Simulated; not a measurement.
# VSe2 (P-3m1): electron–phonon coupling and resistivity, part 3 of 4

The plan: relax VSe2 (P-3m1), check its phonons, and, if the lattice is stable, compute its Eliashberg function and ρ(T).

DFT PBEsol, scalar-relativistic, plane waves, PAW.

So far. Step 3 (Relaxing tightly for phonons): The largest force is now 2.0e-4 eV/Å and the largest stress component 0.0013 GPa, small enough for phonons. Step 4 (Phonons: q 2×2×1, k 6×6×3): Among the solved wavevectors the lowest mode, translations apart, is 128 cm⁻¹, so these are real on this k mesh. The relaxed cell has a = 3.274, c = 6.150 Å (conventional setting).

### 5. Resistivity: q 2×2×1, k 6×6×3, scattering 8×8×8

A first run on coarse meshes.

input.yaml

```yaml
crystal:
  lattice:
    - [3.2743719108, 0.0, 0.0]
    - [-1.6371859554, 2.8356892562, 0.0]
    - [0.0, 0.0, 6.1500893874]
  atoms:
    - { symbol: V, position: [0.0, 0.0, 0.0] }
    - { symbol: Se, position: [0.3333333333, 0.6666666667, 0.2553785489] }
    - { symbol: Se, position: [0.6666666667, 0.3333333333, 0.7446214511] }
kpoints:
  mp_grid: { grid: [6, 6, 3] }
hamiltonian:
  xc: pbesol
scf:
  occupations: { method: methfessel_paxton, width: 0.2 }
output:
  eigenvalues: true
phonons:
  method: dfpt
  qmesh: [2, 2, 1]
  temperatures: { t_max: 1000, t_step: 50 }
  qpath:
    path:
      - [[0.0, 0.0, 0.0], [0.5, 0.0, 0.0], [0.33333333, 0.33333333, 0.0], [0.0, 0.0, 0.0], [0.0, 0.0, 0.5], [0.5, 0.0, 0.5], [0.33333333, 0.33333333, 0.5], [0.0, 0.0, 0.5]]
      - [[0.5, 0.0, 0.5], [0.5, 0.0, 0.0]]
      - [[0.33333333, 0.33333333, 0.5], [0.33333333, 0.33333333, 0.0]]
    npoints: 10
  electrical_resistivity:
    mesh: [8, 8, 8]
    temperatures: [20.0, 50.0, 80.0, 100.0, 150.0, 200.0, 273.0, 300.0, 400.0, 500.0, 600.0, 800.0]
  superconductivity: { mesh: [8, 8, 8], eliashberg_equations: false }
  electron_occupations: "off"
```

Run with:

```sh
$ dft run input.yaml --threads 8 --pin off --max-ram 16384MiB --backend cpu --events-out ev --progress --plain --runs-dir out
```

Numbers of over 12 decimals in the logs are rounded to 6 here.

The program printed:

```text
[...]
Crystal: 3 atoms, lattice volume = 57.104 Å³
Basis set: ecut = 420 eV, 1149 PW (Γ), exchange–correlation on 48×48×90 points (8 copies of the dense FFT grid, shifted against one another)
Bands: 27, of which v1, the nominal top of the filled ones, is band 23 counted from 1 (22 counted from 0)
Symmetry: 12 space group operations
k-points: 17 of 108
[...]
SCF iter   1: F=—  HF=-13735.891758 eV  |F-HF|=—  |Δ(HF+E_count)|=         —  Δρ=5.61e-3  dr2=1.61e-2  ethr=1.77e-3  ⟨swp⟩=4.6  Hψ=1595  notcnv=0
[...]
SCF iter  10: F=-13735.889367 eV  HF=-13735.889367 eV  |F-HF|=7.28e-12  |Δ(HF+E_count)|=    0.00e0  S|Δr|=    0.00e0  Δρ=3.11e-8  dr2=6.65e-13  ethr=1.00e-12  ⟨swp⟩=5.0  Hψ=1740  notcnv=0
SCF 1 converged in 10 iterations: F = -13735.889367 eV  dr2 = 6.65e-13
[...]
SCF iter   1: F=—  HF=-13735.891758 eV  |F-HF|=—  |Δ(HF+E_count)|=         —  Δρ=5.61e-3  dr2=1.61e-2  ethr=1.77e-3  ⟨swp⟩=4.6  Hψ=1595  notcnv=0
[...]
SCF iter  10: F=-13735.889367 eV  HF=-13735.889367 eV  |F-HF|=3.64e-12  |Δ(HF+E_count)|=    0.00e0  S|Δr|=    0.00e0  Δρ=3.02e-8  dr2=6.46e-13  ethr=1.00e-12  ⟨swp⟩=2.0  Hψ=913  notcnv=0
SCF 2 converged in 10 iterations: F = -13735.889367 eV  dr2 = 6.46e-13
[...]
SCF converged after 10 iterations
[...]
Free energy (F): -13735.889367 eV
[...]
Internal energy: -13735.878120 eV  (E = F + TS)
E sigma→0 (E₀):  -13735.886555 eV
Entropy (-TS):   -0.011247 eV (-3.749 meV/atom)
Fermi energy:    11.509265 eV
[...]
--- Band table (eV; the first three rows and the last of 17) ---
  k-point 0: bands = [... 19 lower, 10.9563, 11.1362, 11.4160, 11.4160, 12.5691, 12.5691, 14.8455, 14.8455]
  k-point 1: bands = [... 19 lower, 9.2118, 11.4105, 11.4105, 11.9370, 12.4283, 12.4283, 15.0480, 15.0480]
  k-point 2: bands = [... 19 lower, 9.6782, 10.8000, 10.9600, 11.1323, 12.2130, 12.7412, 14.1205, 14.7108]
  k-point 16: bands = [... 19 lower, 7.7870, 8.7110, 8.7110, 12.2316, 12.2316, 12.3788, 14.3087, 14.3087]
[...]
ASR residual: 1.434e-5 → 0.000e0 eV/Å²; symmetrization residual: 1.502e-7 eV/Å²
  ASR residual per site (eV/Å²): 1.43e-5 1.94e-6 1.94e-6
  Γ frequencies (cm⁻¹): 0.00 0.00 0.00 148.05 148.05 211.78 211.78 217.99 369.93
--- Phonons (arbitrary-q DFPT): 2 irreducible q on the 2×2×1 mesh ---
[...]
interpolated dispersion: 93 rows × 9 modes
[...]
--- Electrical resistivity: potentials and phonons of a 2×2×1 supercell ---
  scattering by harmonic phonons alone, with no dipole-dipole term; scattering by other electrons, impurities, surfaces and spin disorder is left out, and so is spin–orbit coupling
  the resistivity is that of a variational response, whose dependence on the energy is improved iteratively
  at the Fermi level of each mesh (of a tensor a third of its trace):
           mesh   spin    states/(eV spin)  plasma energy (eV)         λ      λ_tr    ħω_log (meV)
          8×8×8                     1.1928              3.3926    0.6216    0.8338          20.365
          4×4×4                     2.8961              2.3084    0.5010    0.9656          19.172
  resistivity on the deck's mesh, µΩ·cm:
     T (K)       trace/3  mesh converged            xx            yy            zz    lowest order   relaxation time
     20.00     2.0250e-2              no     1.2848e-2     1.2848e-2     3.5054e-2       4.9954e-2         2.4822e-2
     50.00      2.1818e0              no      1.6709e0      1.6709e0      3.2035e0        3.5650e0          2.1410e0
     80.00      9.6101e0              no      7.8493e0      7.8493e0      1.3132e1        1.2336e1          8.8391e0
    100.00      1.6213e1              no      1.3410e1      1.3410e1      2.1819e1        1.9330e1          1.4640e1
    150.00      3.3969e1              no      2.8157e1      2.8157e1      4.5593e1        3.7632e1          3.0165e1
    200.00      5.1603e1              no      4.2552e1      4.2552e1      6.9705e1        5.5959e1          4.5643e1
    273.00      7.6795e1              no      6.2898e1      6.2898e1      1.0459e2        8.2438e1          6.7870e1
    300.00      8.5989e1              no      7.0276e1      7.0276e1      1.1742e2        9.2161e1          7.6005e1
    400.00      1.1962e2              no      9.7066e1      9.7066e1      1.6473e2        1.2792e2          1.0582e2
    500.00      1.5275e2              no      1.2317e2      1.2317e2      2.1190e2        1.6339e2          1.3522e2
    600.00      1.8546e2              no      1.4864e2      1.4864e2      2.5909e2        1.9869e2          1.6426e2
    800.00      2.4982e2              no      1.9797e2      1.9797e2      3.5352e2        2.6912e2          2.2135e2
  mean free path at 20 K (of a tensor a third of its trace): 11134 nm by what each carries, 8758 by the Fermi surface alone
  Hall coefficient in a weak field at 20 K (a third of the trace): -1.038e-11 m³/C (how far it moves between the two finest meshes is not known); by each state's relaxation time: -6.413e-11 m³/C; by a constant relaxation time: 1.462e-10 m³/C
[...]
the resistivity times a path that all electrons share, by the Fermi surface of the deck's mesh alone (a third of the trace): 1.637e-15 Ω·m²
  not converged in the mesh (λ; λ_tr; the resistivity at 20 K by 82.28 %; the resistivity at 50 K by 112.41 %; the resistivity at 80 K by 123.10 %; the resistivity at 100 K by 128.25 %; the resistivity at 150 K by 120.30 %; the resistivity at 200 K by 101.16 %; the resistivity at 273 K by 80.42 %; the resistivity at 300 K by 73.81 %; the resistivity at 400 K by 56.41 %; the resistivity at 500 K by 46.07 %; the resist [...]
  vibrations of 4 cells: unjudged by the run; compare a larger repeat
  the changes of the potential over all sites missed a rigid shift's by 0.00 % (the site terms' by 0.06 %)
  between the force constants' wavevectors the phonons are obtained by Fourier interpolation alone: phonons.electron_occupations is off
--- Superconductivity: potentials and phonons of a 2×2×1 supercell ---
  pairing by harmonic phonons, in the closed forms alone; spin fluctuations are left out, and so is spin–orbit coupling
           mesh         λ    ħω_log (meV)  μ* declared at (meV)
          8×8×8    0.6216          20.365               22.529
          4×4×4    0.5010          19.172               21.215
  λ by the species' shares of the modes' patterns: V 0.2322, Se 0.3894
  transition temperature on the deck's mesh (K), isotropic and anisotropic, restricted to the Fermi surface (FSR) and over the full bandwidth (FBW), and the last with the density of states resolved in a narrower window:
        μ*   McMillan   Allen–Dynes      iso. FSR      iso. FBW    aniso. FSR    aniso. FBW  narrow window
      0.08      7.251         7.484             -             -             -             -              -
      0.10      6.000         6.175             -             -             -             -              -
      0.12      4.852         4.982             -             -             -             -              -
      0.13      4.319         4.430             -             -             -             -              -
      0.14      3.817         3.911             -             -             -             -              -
      0.16      2.904         2.971             -             -             -             -              -
      0.20      1.474         1.503             -             -             -             -              -
  not judged without the Eliashberg equations: between neighbouring meshes, the two finest first, λ moves by 19.40 %
  vibrations of 4 cells: unjudged by the run; compare a larger repeat
[...]
```

It took 22 s on 8 threads of Arm Neoverse V2, shared host; peak memory 0.7 GiB; 2.4 min of CPU time.

Numbers from this step:

- resistivity at 300 K: 85.99 μΩ cm, mean of the axes
- coupling constant λ: 0.6216
- density of states at the Fermi level: 1.193 states/eV a spin and cell
- log mean phonon energy ħω_log: 20.36 meV
- transport coupling constant λ_tr: 0.9325, 0.9325, 0.6363 (xx, yy, zz)
- Drude plasma energy: 3.774, 3.774, 2.458 eV (xx, yy, zz)
- resistivity times mean free path: 12.43, 12.43, 24.26 × 10⁻¹⁶ Ω m² (xx, yy, zz)
- second-moment phonon energy ħω₂: 22.53 meV

Resistivity, by row:

```csv
T (K),ρ_xx (μΩ cm),ρ_yy,ρ_zz,"ρ by Ziman's lowest order, mean","ρ by relaxation times, mean",within 2 % of the coarser mesh
20,0.01285,0.01285,0.03505,0.04995,0.02482,no
50,1.671,1.671,3.203,3.565,2.141,no
80,7.849,7.849,13.13,12.34,8.839,no
100,13.41,13.41,21.82,19.33,14.64,no
150,28.16,28.16,45.59,37.63,30.17,no
200,42.55,42.55,69.71,55.96,45.64,no
273,62.9,62.9,104.6,82.44,67.87,no
300,70.28,70.28,117.4,92.16,76,no
400,97.07,97.07,164.7,127.9,105.8,no
500,123.2,123.2,211.9,163.4,135.2,no
600,148.6,148.6,259.1,198.7,164.3,no
800,198,198,353.5,269.1,221.4,no
```

By its own test the run is not converged in the mesh. λ = 0.622 and 86.0 μΩ cm at 300 K. The run's own test puts 74 % between its two finest meshes on the component of the resistivity at 300 K that moves most, so it is not converged. By the run's own test λ moves by 19 % between its two finest scattering meshes.

### 6. Coupling and resistivity: q 3×3×1, k 9×9×4, scattering 12×12×8

The next rung changes the q mesh, which sets the reach of the force constants and couplings; the k mesh of the density and its response; the scattering mesh, which samples the Fermi surface.

input.yaml, the sections that differ from step 5:

```yaml
kpoints:
  mp_grid: { grid: [9, 9, 4] }
phonons:
  method: dfpt
  qmesh: [3, 3, 1]
  temperatures: { t_max: 1000, t_step: 50 }
  qpath:
    path:
      - [[0.0, 0.0, 0.0], [0.5, 0.0, 0.0], [0.33333333, 0.33333333, 0.0], [0.0, 0.0, 0.0], [0.0, 0.0, 0.5], [0.5, 0.0, 0.5], [0.33333333, 0.33333333, 0.5], [0.0, 0.0, 0.5]]
      - [[0.5, 0.0, 0.5], [0.5, 0.0, 0.0]]
      - [[0.33333333, 0.33333333, 0.5], [0.33333333, 0.33333333, 0.0]]
    npoints: 10
  electrical_resistivity:
    mesh: [12, 12, 8]
    temperatures: [20.0, 50.0, 80.0, 100.0, 150.0, 200.0, 273.0, 300.0, 400.0, 500.0, 600.0, 800.0]
  superconductivity: { mesh: [12, 12, 8] }
# crystal, hamiltonian, scf, output: as in step 5
```

The program printed:

```text
[...]
Crystal: 3 atoms, lattice volume = 57.104 Å³
Basis set: ecut = 420 eV, 1149 PW (Γ), exchange–correlation on 48×48×90 points (8 copies of the dense FFT grid, shifted against one another)
Bands: 27, of which v1, the nominal top of the filled ones, is band 23 counted from 1 (22 counted from 0)
Symmetry: 12 space group operations
k-points: 43 of 324
[...]
gaps at the Fermi level over the full bandwidth under μ* = 0.1, 3.158 K: 1.224 to 3.297 meV
[...]
not converged in the mesh (λ, the transition temperature): between neighbouring meshes, the two finest first, λ moves by 28.65 % and the anisotropic transition temperature over the full bandwidth at μ* = 0.13 by 15.17 %; converged means that the two finest part by at most 2.00 % and 5.00 %
  vibrations of 9 cells: unjudged by the run; compare a larger repeat
[...]
[key lines of the parts left out:]
SCF converged after 10 iterations
Free energy (F): -13735.879794 eV
Fermi energy:    11.475853 eV
```

Wall time 68 s (8 threads); peak memory 1.1 GiB.

Numbers from this step:

```
zero point energy                                 : 0.09545 eV/cell
highest frequency, solved or plainly interpolated : 371.9 cm⁻¹
Debye temperature (second moment)                 : 345 K
resistivity at 300 K                              : 155.2 μΩ cm, mean of the axes
coupling constant λ                               : 1.34
density of states at the Fermi level              : 1.257 states/eV a spin and cell
log mean phonon energy ħω_log                     : 8.976 meV
transport coupling constant λ_tr                  : 2.067, 2.067, 1.29 (xx, yy, zz)
Drude plasma energy                               : 4.185, 4.185, 2.339 eV (xx, yy, zz)
resistivity times mean free path                  : 10.62, 10.62, 26.69 × 10⁻¹⁶ Ω m² (xx, yy, zz)
second-moment phonon energy ħω₂                   : 14.57 meV
```

By its own test the run is not converged in the mesh. λ = 1.34 and 155 μΩ cm at 300 K, against 0.622 and 86.0 in the run with q 2×2×1, k 6×6×3, scattering 8×8×8 (+115.6 % and +80.5 %). N(E_F) moves by +5.4 % and the coupling-weighted phonon energy by -35.3 %; λ goes as N/ω², which would give +152.0 % if the matrix elements stayed. The run's own test puts 150 % between its two finest meshes on the component of the resistivity at 300 K that moves most, more than that change. By the run's own test λ moves by 29 % between its two finest scattering meshes.

(Part 3 of 4 ends here.)

[Logs are printed without paths, hosts, clocks, repeated set-up lines and the standing remarks that a program may print on its own settings, such as how far it seeks lower states.]

[Hosts, paths, dates, database ids (printed as entryN), source tags and the programs' standing remarks are cut or masked in the printed files.]
